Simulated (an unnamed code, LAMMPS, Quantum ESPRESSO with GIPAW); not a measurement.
# NMR parameters of a model of aluminosilicate glass, Si4Al6Sr7O24

Which local units give which NMR lines? A small periodic model is made and every site computed. The system is an aluminosilicate glass of 41 atoms, Si4Al6Sr7O24.

## 1. Making the glass

A disordered network takes many picoseconds of dynamics to form, which is cheap only with a classical potential.

4 SiO2, 3 Al2O3 and 7 SrO are placed at random in a cube, melted at 3500 K and cooled at 20 K/ps under a pair potential with partial charges, then annealed from 600 K and put through a short minimisation. The parameters are a working set for making starting structures, not a validated force field for this composition.

The input, glass.data:

```
glass

41 atoms
4 atom types

0 8.3872 xlo xhi
0 8.3872 ylo yhi
0 8.3872 zlo zhi

Masses

1 28.085 # Si
2 26.982 # Al
3 87.620 # Sr
4 15.999 # O

Atoms # charge

1 1 2.4000 1.4998 5.8350 6.9026
2 1 2.4000 8.1453 2.0420 1.9692
3 1 2.4000 5.8814 5.5475 2.3862
4 1 2.4000 0.1969 2.7054 4.7760
5 2 1.8000 6.3597 8.1849 1.8520
6 2 1.8000 3.2376 1.9967 1.2658
7 2 1.8000 7.1048 3.2175 3.3000
8 2 1.8000 0.0089 8.3320 0.4994
9 2 1.8000 5.0337 0.9217 4.1881
10 2 1.8000 5.0203 1.7625 7.6262
11 3 1.2000 6.0307 0.5323 6.1591
12 3 1.2000 4.8693 2.0240 2.0683
13 3 1.2000 3.8412 2.7623 6.6449
14 3 1.2000 1.3563 0.8794 2.8011
15 3 1.2000 4.5112 7.1097 6.3859
16 3 1.2000 1.7691 3.8441 4.3058
17 3 1.2000 6.8591 6.6056 1.1335
18 4 -1.2000 3.8828 6.8627 0.1684
19 4 -1.2000 2.7274 0.0970 1.5571
20 4 -1.2000 2.3241 7.9400 4.8355
21 4 -1.2000 0.0742 6.8053 8.0129
22 4 -1.2000 4.6579 3.8948 3.6076
23 4 -1.2000 0.4270 5.6906 5.2853
24 4 -1.2000 0.0433 6.5769 3.0275
[... 14 lines left out ...]
39 4 -1.2000 8.2967 4.7205 1.4850
40 4 -1.2000 6.7518 0.7408 8.0578
41 4 -1.2000 6.2880 2.7723 0.5160
```

The input, in.glass:

```
units metal
atom_style charge
boundary p p p
read_data glass.data
pair_style hybrid/overlay coul/dsf 0.25 8.0 pedone 5.5
pair_coeff * * coul/dsf
pair_coeff 1 1 pedone 0 1 1 20 # Si-Si
pair_coeff 1 2 pedone 0 1 1 20 # Si-Al
pair_coeff 1 3 pedone 0 1 1 20 # Si-Sr
pair_coeff 1 4 pedone 0.340554 2.0067 2.1 1 # Si-O
pair_coeff 2 2 pedone 0 1 1 20 # Al-Al
pair_coeff 2 3 pedone 0 1 1 20 # Al-Sr
pair_coeff 2 4 pedone 0.361581 1.900442 2.164818 0.9 # Al-O
pair_coeff 3 3 pedone 0 1 1 20 # Sr-Sr
pair_coeff 3 4 pedone 0.019623 1.886 3.32833 3 # Sr-O
pair_coeff 4 4 pedone 0.042395 1.379316 3.618701 22 # O-O
neigh_modify every 1 delay 0 check yes one 4000
minimize 1e-6 1e-6 300 3000
reset_timestep 0
timestep 0.001
velocity all create 3500 3017 mom yes rot yes
thermo_style custom step temp pe press vol density
thermo 5000
fix 1 all nvt temp 3500 3500 0.1
run 20000
unfix 1
timestep 0.002
thermo 6666
dump 1 all custom 16000 quench.dump id type xs ys zs
dump_modify 1 sort id
fix 2 all nvt temp 3500 300 0.1
run 80000
unfix 2
undump 1
thermo 2500
fix 3 all npt temp 600 300 0.1 iso 1.0 1.0 1.0
run 15000
unfix 3
fix 4 all box/relax iso 0.0
minimize 1e-10 1e-8 2000 20000
write_dump all custom final.dump id type xs ys zs modify sort id
```

Launch:

```
$ lmp -in in.glass -log none -nocite
```

Numbers of over 12 decimals in the logs are rounded to 6 here.

Log:

```text
LAMMPS
  orthogonal box = (0 0 0) to (8.3872 8.3872 8.3872)
  41 atoms
   Step          Temp          E_pair         E_mol          TotEng         Press
         0   0             -139.48954      0             -139.48954      400563.14
       105   0             -506.24953      0             -506.24953     -6096.5153
105 steps with 41 atoms
Minimization stats:
  Stopping criterion = energy tolerance
  Energy initial, next-to-last, final =
     -139.489536542046  -506.249498030982  -506.249534804054
   Step          Temp          PotEng         Press          Volume        Density
         0   3500          -506.24953      26664.758      589.99862      3.5787455
      5000   3247.2764     -488.94652      51670.232      589.99862      3.5787455
     10000   3570.6121     -485.29437      55203.707      589.99862      3.5787455
     15000   3126.649      -487.22629      54847.013      589.99862      3.5787455
     20000   3646.0407     -488.10315      80351.298      589.99862      3.5787455
20000 steps with 41 atoms
   Step          Temp          PotEng         Press          Volume        Density
     20000   3646.0407     -488.10315      80351.298      589.99862      3.5787455
     26664   3360.2773     -486.84941      91638.539      589.99862      3.5787455
     33330   2647.184      -490.24776      9822.2518      589.99862      3.5787455
     39996   2570.2439     -492.24412      33653.303      589.99862      3.5787455
     46662   2461.5744     -495.59197      25315.973      589.99862      3.5787455
     53328   2217.7772     -494.86568      66473.43       589.99862      3.5787455
     59994   1704.1493     -497.7456       29145.874      589.99862      3.5787455
     66660   1483.2382     -499.8428       35199.206      589.99862      3.5787455
     73326   1107.0373     -502.92684      39957.242      589.99862      3.5787455
     79992   954.147       -503.28347     -24062.887      589.99862      3.5787455
     86658   706.57705     -503.74952      7490.8503      589.99862      3.5787455
     93324   556.91818     -506.16021     -30179.542      589.99862      3.5787455
     99990   297.09598     -507.19555     -9442.2784      589.99862      3.5787455
    100000   329.06791     -507.357       -20189.079      589.99862      3.5787455
80000 steps with 41 atoms
   Step          Temp          PotEng         Press          Volume        Density
    100000   329.06791     -507.357       -20189.079      589.99862      3.5787455
    102500   566.08774     -505.732        5317.365       584.03519      3.6152872
    105000   558.26491     -506.90515      14056.48       571.30738      3.69583
    107500   427.83124     -506.13511      6060.2902      572.35133      3.6890889
    110000   415.10521     -506.69728     -5053.7227      578.30644      3.6511005
    112500   324.14565     -507.37126     -14372.608      577.41248      3.6567532
    115000   316.74203     -507.75551      3274.3976      570.84386      3.698831
15000 steps with 41 atoms
WARNING: Energy due to 1 extra global DOFs will be included in minimizer energies
   Step          Temp          PotEng         Press          Volume        Density
    115000   316.74203     -507.75551      3274.3976      570.84386      3.698831
    115137   316.74203     -508.83896      3167.7261      567.31208      3.7218579
137 steps with 41 atoms
Minimization stats:
  Stopping criterion = energy tolerance
  Energy initial, next-to-last, final =
     -507.755509850669  -508.838958766018  -508.838958780395
```

## 2. Relaxation by DFT

NMR parameters follow bond lengths and angles closely, so the start is relaxed by DFT first. Cell and atoms are free.

This step: DFT, PBE, plane waves, PAW, scalar-relativistic, relaxation; PAW set soft_1 (unnamed code).

The input, input.yaml:

```yaml
crystal:
  lattice:
    - [8.2782907928, 0.0, 0.0]
    - [0.0, 8.2782907928, 0.0]
    - [0.0, 0.0, 8.2782907928]
  atoms:
    - { symbol: Si, position: [0.876558, 0.527968, 0.222346] }
    - { symbol: Si, position: [0.54716, 0.215201, 0.885005] }
    - { symbol: Si, position: [0.105601, 0.438909, 0.795166] }
    - { symbol: Si, position: [0.198558, 0.98349, 0.201211] }
    - { symbol: Al, position: [0.804051, 0.886368, 0.333253] }
    - { symbol: Al, position: [0.588611, 0.258109, 0.277532] }
    - { symbol: Al, position: [0.421565, 0.410687, 0.582229] }
    - { symbol: Al, position: [0.283127, 0.947685, 0.834577] }
    - { symbol: Al, position: [0.45521, 0.688561, 0.319438] }
    - { symbol: Al, position: [0.240094, 0.377878, 0.156823] }
    - { symbol: Sr, position: [0.149622, 0.718557, 0.514415] }
    - { symbol: Sr, position: [0.753064, 0.574103, 0.617955] }
    - { symbol: Sr, position: [0.506946, 0.980058, 0.552305] }
    - { symbol: Sr, position: [0.884637, 0.198997, 0.061946] }
    - { symbol: Sr, position: [0.015702, 0.179261, 0.51888] }
    - { symbol: Sr, position: [0.901078, 0.866291, 0.846834] }
    - { symbol: Sr, position: [0.526002, 0.594859, 0.972814] }
    - { symbol: O, position: [0.220241, 0.407395, 0.633244] }
    - { symbol: O, position: [0.970771, 0.304773, 0.794093] }
    - { symbol: O, position: [0.159393, 0.966324, 0.672036] }
    - { symbol: O, position: [0.384637, 0.128545, 0.84467] }
    - { symbol: O, position: [0.178386, 0.922692, 0.018118] }
    - { symbol: O, position: [0.037515, 0.40799, 0.227485] }
    - { symbol: O, position: [0.695523, 0.077441, 0.28977] }
    - { symbol: O, position: [0.68649, 0.08578, 0.872323] }
    - { symbol: O, position: [0.557157, 0.288797, 0.066627] }
    - { symbol: O, position: [0.469077, 0.606252, 0.511749] }
    - { symbol: O, position: [0.79974, 0.885009, 0.544174] }
    - { symbol: O, position: [0.015206, 0.994417, 0.272619] }
    - { symbol: O, position: [0.744342, 0.413644, 0.316919] }
    - { symbol: O, position: [0.214253, 0.432165, 0.952011] }
    - { symbol: O, position: [0.423233, 0.803246, 0.796539] }
    - { symbol: O, position: [0.260504, 0.167953, 0.196618] }
    - { symbol: O, position: [0.926521, 0.682551, 0.319471] }
    - { symbol: O, position: [0.631879, 0.763397, 0.25604] }
    - { symbol: O, position: [0.361107, 0.529744, 0.228396] }
    - { symbol: O, position: [0.472515, 0.266024, 0.447933] }
    - { symbol: O, position: [0.02234, 0.606799, 0.752835] }
    - { symbol: O, position: [0.552739, 0.368368, 0.754735] }
    - { symbol: O, position: [0.314628, 0.864049, 0.305795] }
    - { symbol: O, position: [0.821375, 0.557522, 0.04445] }
  symmetry: { detect: false }
kpoints:
  mp_grid: { grid: [2, 2, 2] }
scf:
  occupations: { method: fermi_dirac, width: 0.05 }
hamiltonian:
  xc: pbe
  pseudopotentials: { kind: paw, paw: { folder: soft_1 } }
output:
  forces: true
  stress: true
relax:
  f_tol: 0.04
  max_steps: 160
  escape_saddle: false
  cell: { stress_tol: 0.4, fix: [] }
```

Launch:

```
$ dft run input.yaml --threads 4 --pin off --max-ram 14336MiB --backend cpu --events-out ev --progress --plain --runs-dir out
```

Log:

```text
Engine: dft, aarch64-unknown-linux-gnu
Pseudopotentials: kind: paw
Pseudopotential: Si, paw, valence charge 4, recommended cutoff 420 eV (normal), soft_1/Si.paw
Pseudopotential: Al, paw, valence charge 3, recommended cutoff 420 eV (normal), soft_1/Al.paw
Pseudopotential: Sr, paw, valence charge 10, recommended cutoff 420 eV (normal), soft_1/Sr.paw
Pseudopotential: O, paw, valence charge 6, recommended cutoff 420 eV (normal), soft_1/O.paw
Functional definition: PBE
  parameter kappa = 0.804
  parameter beta = 0.066725
  exchange = pbe_x(kappa = kappa, mu = beta*pi^2/3)
  correlation = pbe_c(beta = beta)
Crystal: 41 atoms, lattice volume = 567.312 Å³
Basis set: ecut = 420 eV, 11067 PW (Γ), exchange–correlation on 120×120×120 points (8 copies of the dense FFT grid, shifted against one another)
Bands: 165, of which v1, the nominal top of the filled ones, is band 124 counted from 1 (123 counted from 0)
Symmetry: 1 space group operations
k-points: 8
Non-local potential: Si, projectors of the file, l = 0: 2, l = 1: 2, l = 2: 1
Non-local potential: Al, projectors of the file, l = 0: 2, l = 1: 2, l = 2: 1
Non-local potential: Sr, projectors of the file, l = 0: 3, l = 1: 2, l = 2: 2
Non-local potential: O, projectors of the file, l = 0: 2, l = 1: 2, l = 2: 1
PAW form: soft (Blöchl's): semilocal exchange-correlation on the pseudo side does not see the compensation charge
PAW one-centre angular grid: Si, 110 points (default); XC on 64 Gauss nodes
PAW one-centre angular grid: Al, 110 points (default); XC on 64 Gauss nodes
PAW one-centre angular grid: Sr, 110 points (default); XC on 64 Gauss nodes
PAW one-centre angular grid: O, 110 points (default); XC on 64 Gauss nodes
Initial density: superposition of atomic densities (chi_scale 0.1, normalization cell, long waves kept (reshape's long-wave potential 0.74 eV rms))
Initial wavefunctions: pseudopotential atomic-orbital guess
Functional: x = pbe(κ = 0.804, μ = 0.219515), c = pbe(β = 0.066725)
SCF iter   1: F=—  HF=-44269.898246 eV  |F-HF|=—  |Δ(HF+E_count)|=         —  Δρ=7.10e-2  dr2=5.47e1  ethr=3.10e-3  ⟨swp⟩=8.0  Hψ=7420  notcnv=0  defer=211
preconditioner: auto → Resta (q_TF=auto, 2.377 Å⁻¹)  ε∞=3.9  [insulator: Δε(μ)=0.314 eV  Ē_g=14.094 eV  σ=0.050 eV  W_gap=0.90  n_scr=122 (ndim 8)  ℏωp=23.8 eV  f_vac=0.002  D(μ)=1.20/eV (n_scr^D=0)  ε∞_Penn≈3.9]
SCF iter   2: F=—  HF=-44257.473693 eV  |F-HF|=—  |Δ(HF+E_count)|=    1.24e1  Δρ=3.67e-2  dr2=1.75e1  ethr=3.10e-3  ⟨swp⟩=3.0  Hψ=2555  notcnv=0  defer=268
SCF iter   3: F=—  HF=-44252.222504 eV  |F-HF|=—  |Δ(HF+E_count)|=    5.25e0  Δρ=1.06e-2  dr2=1.17e0  ethr=3.10e-3  ⟨swp⟩=3.9  Hψ=2410  notcnv=0  defer=270
SCF iter   4: F=—  HF=-44252.038835 eV  |F-HF|=—  |Δ(HF+E_count)|=   1.84e-1  Δρ=4.22e-3  dr2=1.35e-1  ethr=4.74e-4  ⟨swp⟩=4.4  Hψ=2191  notcnv=0  defer=270
SCF iter   5: F=—  HF=-44252.042095 eV  |F-HF|=—  |Δ(HF+E_count)|=   3.26e-3  Δρ=1.20e-3  dr2=9.44e-3  ethr=5.45e-5  ⟨swp⟩=2.4  Hψ=2139  notcnv=0  defer=284
SCF iter   6: F=—  HF=-44252.046166 eV  |F-HF|=—  |Δ(HF+E_count)|=   4.07e-3  Δρ=6.60e-4  dr2=1.87e-3  ethr=3.81e-6  ⟨swp⟩=2.0  Hψ=1995  notcnv=0  defer=284
SCF iter   7: F=—  HF=-44252.046368 eV  |F-HF|=—  |Δ(HF+E_count)|=   2.03e-4  Δρ=1.61e-4  dr2=1.45e-4  ethr=7.55e-7  ⟨swp⟩=2.0  Hψ=1972  notcnv=0  defer=284
SCF iter   8: F=—  HF=-44252.046494 eV  |F-HF|=—  |Δ(HF+E_count)|=   1.26e-4  Δρ=4.64e-5  dr2=1.39e-5  ethr=5.83e-8  ⟨swp⟩=2.0  Hψ=1956  notcnv=0  defer=284
SCF iter   9: F=—  HF=-44252.046086 eV  |F-HF|=—  |Δ(HF+E_count)|=   4.08e-4  Δρ=2.42e-5  dr2=2.67e-6  ethr=5.60e-9  ⟨swp⟩=2.0  Hψ=2056  notcnv=0  defer=284
SCF iter  10: F=—  HF=-44252.046087 eV  |F-HF|=—  |Δ(HF+E_count)|=   6.68e-7  Δρ=5.41e-6  dr2=1.84e-7  ethr=1.08e-9  ⟨swp⟩=2.0  Hψ=1956  notcnv=0  defer=284
[...]
E_band       = -971.610645
  E_kinetic    = 6063.478795
  E_local      = -14970.384461  (includes V_loc(G=0)·N_el)
  E_nonlocal   = 3033.231770
  E_hartree    = 4982.731319
  E_xc         = -3428.227209
  E_vxc        = -3687.640800  (∫ρ·V_xc dr)
  E_paw        = -27609.954015  (= ΣΔE_a)
  E_vpaw       = -1375.768588  (= ΣTr[D̂ρ^β])
  E_aug_tail   = 0.018806  (compensation charges beyond the density's cutoff)
  E_ewald      = -12327.663808
  E_smearing   = -0.000000  (= −TS)
  E_closure    = 0.000000  (closes the sum)
  Σ components = -44256.768804   (vs F -44256.768804, Δ=0.00e0)
--- Forces (eV/Å), atoms counted from 1 ---
  atom   1  Si     0.00916597     0.00110957     0.00440672
  atom   2  Si     0.00178598    -0.00949664    -0.01042841
  atom   3  Si     0.01296763     0.00960761     0.00467490
  atom   4  Si     0.00945902    -0.01198077    -0.01958153
  atom   5  Al     0.00106775    -0.00428382    -0.00689654
  atom   6  Al    -0.01203300     0.01000568    -0.00029342
  atom   7  Al    -0.00243011    -0.00553784     0.00408013
  atom   8  Al    -0.00821106    -0.00873094     0.00338066
  atom   9  Al    -0.00797833     0.00199341    -0.00546017
  atom  10  Al     0.00037956    -0.00137109    -0.00081546
  atom  11  Sr     0.00272695    -0.00372989    -0.00080749
  atom  12  Sr    -0.00779794    -0.00385433    -0.00233657
  atom  13  Sr    -0.01672176     0.00282799     0.01626570
  atom  14  Sr     0.01071096    -0.00348755     0.00283496
[...]
atom  37  O      0.00923809    -0.00395664    -0.00238531
  atom  38  O     -0.00121285    -0.00366549     0.00176539
  atom  39  O      0.00430440     0.00340566     0.00007819
  atom  40  O      0.00259635    -0.00026522     0.00854692
  atom  41  O     -0.00314323     0.00087769     0.00370639
  max |Σ_I F_I| component: 3.30e-5 eV/Å
--- Stress (GPa, compression-positive) ---
        0.058692       0.001017      -0.041854
        0.001013       0.000297      -0.007984
       -0.041850      -0.007978       0.001005
  P = ⅓ Tr σ = 0.0200 GPa (0.200 kbar)
--- Relaxed structure (17 steps of the walk, 16 accepted, 2 SCFs on fresh bases) ---
  F+E_penalty+E_count = -44256.76880373 eV   max|allowed force component| = 1.958e-2 eV/Å   (the final SCF, on the basis selected at the relaxed cell)
  cell:  # Å, volume = 593.4153 Å³
    - [8.837842, 0.141757, -0.680336]
    - [0.141757, 8.239380, 0.282836]
    - [-0.680336, 0.282836, 8.214353]
  atoms:
    - { symbol: Si, position: [0.885592, 0.540226, 0.227952] }
    - { symbol: Si, position: [0.553966, 0.209418, 0.897255] }
    - { symbol: Si, position: [0.099763, 0.416614, 0.759330] }
    - { symbol: Si, position: [0.206713, 1.014237, 0.196748] }
    - { symbol: Al, position: [0.753044, 0.844514, 0.374301] }
    - { symbol: Al, position: [0.633484, 0.247232, 0.303022] }
    - { symbol: Al, position: [0.420795, 0.398872, 0.589902] }
    - { symbol: Al, position: [0.277006, 0.965761, 0.824431] }
    - { symbol: Al, position: [0.421501, 0.696398, 0.312189] }
    - { symbol: Al, position: [0.225196, 0.392920, 0.158355] }
    - { symbol: Sr, position: [0.173595, 0.726253, 0.544669] }
    - { symbol: Sr, position: [0.749221, 0.515639, 0.596838] }
    - { symbol: Sr, position: [0.534344, 0.980401, 0.599144] }
    - { symbol: Sr, position: [0.902107, 0.250616, 0.00280805] }
    - { symbol: Sr, position: [0.012497, 0.176369, 0.464195] }
    - { symbol: Sr, position: [0.929816, 0.838748, 0.851319] }
    - { symbol: Sr, position: [0.528788, 0.613838, 0.981216] }
    - { symbol: O, position: [0.223652, 0.399382, 0.625806] }
    - { symbol: O, position: [0.951287, 0.305291, 0.709072] }
    - { symbol: O, position: [0.109410, 0.968998, 0.676412] }
    - { symbol: O, position: [0.396016, 0.135220, 0.809002] }
    - { symbol: O, position: [0.214961, 0.949549, 0.015617] }
    - { symbol: O, position: [0.051920, 0.436149, 0.242683] }
    - { symbol: O, position: [0.738970, 0.061102, 0.356394] }
    - { symbol: O, position: [0.697626, 0.090357, 0.870764] }
    - { symbol: O, position: [0.568325, 0.267767, 0.085680] }
    - { symbol: O, position: [0.439829, 0.599221, 0.510507] }
    - { symbol: O, position: [0.751956, 0.806693, 0.590736] }
    - { symbol: O, position: [0.025310, 1.031330, 0.209017] }
    - { symbol: O, position: [0.781357, 0.402108, 0.318937] }
    - { symbol: O, position: [0.166904, 0.359244, 0.950240] }
[...]
- { symbol: O, position: [0.530365, 0.280338, 0.469794] }
    - { symbol: O, position: [0.031094, 0.603168, 0.741369] }
    - { symbol: O, position: [0.553680, 0.388849, 0.784135] }
    - { symbol: O, position: [0.305497, 0.876154, 0.334528] }
    - { symbol: O, position: [0.816909, 0.579544, 0.034068] }
[key lines of the parts left out:]
SCF converged after 4 iterations
Free energy (F): -44256.768804 eV
Fermi energy:    7.108891 eV
```

Elapsed: 4.8 min, on 4 threads of Arm Neoverse V1, shared host; peak memory 2.3 GiB.

The steps of the relaxation:

| step | energy less that of the first step (eV) | largest force component (eV/Å) | pressure (GPa) | volume (Å³) |
| --- | --- | --- | --- | --- |
| 1 | 0.0000 | 2.6409 | 5.47 | 567.31 |
| 2 | -2.3800 | 1.3000 | 3.65 | 568.92 |
| 3 | -3.5364 | 0.8169 | 0.73 | 575.31 |
| 4 | -3.9507 | 0.4601 | 0.25 | 576.56 |
| 5 | -4.1374 | 0.3133 | 0.01 | 580.69 |
| 6 | -4.2155 | 0.2975 | 0.40 | 581.40 |
| 7 | -4.2591 | 0.1767 | -0.12 | 584.85 |
| 8 | -4.3269 | 0.2639 | -0.28 | 589.33 |
| 9 | -4.3528 | 0.1557 | 0.08 | 588.51 |
| 10 | -4.3792 | 0.3863 | 0.04 | 588.62 |
| 11 | -4.3963 | 0.0986 | 0.01 | 588.67 |
| 12 | -4.4162 | 0.1102 | -0.07 | 589.44 |
| 13 | -4.4088 | 0.5027 | -0.27 | 589.38 |
| 14 | -4.4276 | 0.0235 | 0.01 | 589.06 |
| 15* | -4.6773 | 0.0231 | 0.60 | 589.06 |
| 16 | -4.7041 | 0.0838 | 0.11 | 592.62 |
| 17 | -4.7112 | 0.0431 | 0.03 | 593.27 |
| 18 | -4.7120 | 0.0196 | 0.01 | 593.42 |
| 19* | -4.7227 | 0.0196 | 0.02 | 593.42 |

Relaxation steps marked * repeat the geometry before them on a plane-wave basis chosen anew for their cell, so energy and pressure can jump there. Relaxation step 13 was tried and not accepted.

```
     cell as run  before  after   change
           a (Å)   8.278  8.865   +7.1 %
           b (Å)   8.278  8.245   -0.4 %
           c (Å)   8.278  8.247   -0.4 %
           α (°)   90.00  86.16   -4.3 %
           β (°)   90.00  99.10  +10.1 %
           γ (°)   90.00  88.25   -1.9 %
volume (Å³/atom)   13.84  14.47   +4.6 %
```

The atoms that moved most (Å, as changes of fractional coordinates times the final cell):

```csv
atom,dx,dy,dz,length
O28,-0.465,-0.639,0.393,0.882
O31,-0.428,-0.608,-0.003,0.743
O19,-0.114,-0.023,-0.685,0.695
Al5,-0.485,-0.340,0.360,0.693
Sr14,0.202,0.411,-0.483,0.666
O24,0.336,-0.110,0.513,0.623
O29,0.138,0.288,-0.519,0.609
O37,0.498,0.132,0.144,0.535
```

(Continued in part 2 of 4.)

[Banner, clock, file and message-heading lines were taken out of the pw.x and gipaw.x logs.]

[Logs are printed without paths, hosts, clocks, repeated set-up lines and the standing remarks that a program may print on its own settings, such as how far it seeks lower states.]

[Hosts, paths, dates, database ids (printed as entryN), source tags and the programs' standing remarks are cut or masked in the printed files.]

[Where a shifted k mesh is named, it is that of the shielding runs; field gradients and relaxations by the unnamed code can have run on the unshifted mesh.]

[This study's Quantum ESPRESSO runs used a patched development version (8.0dev).]
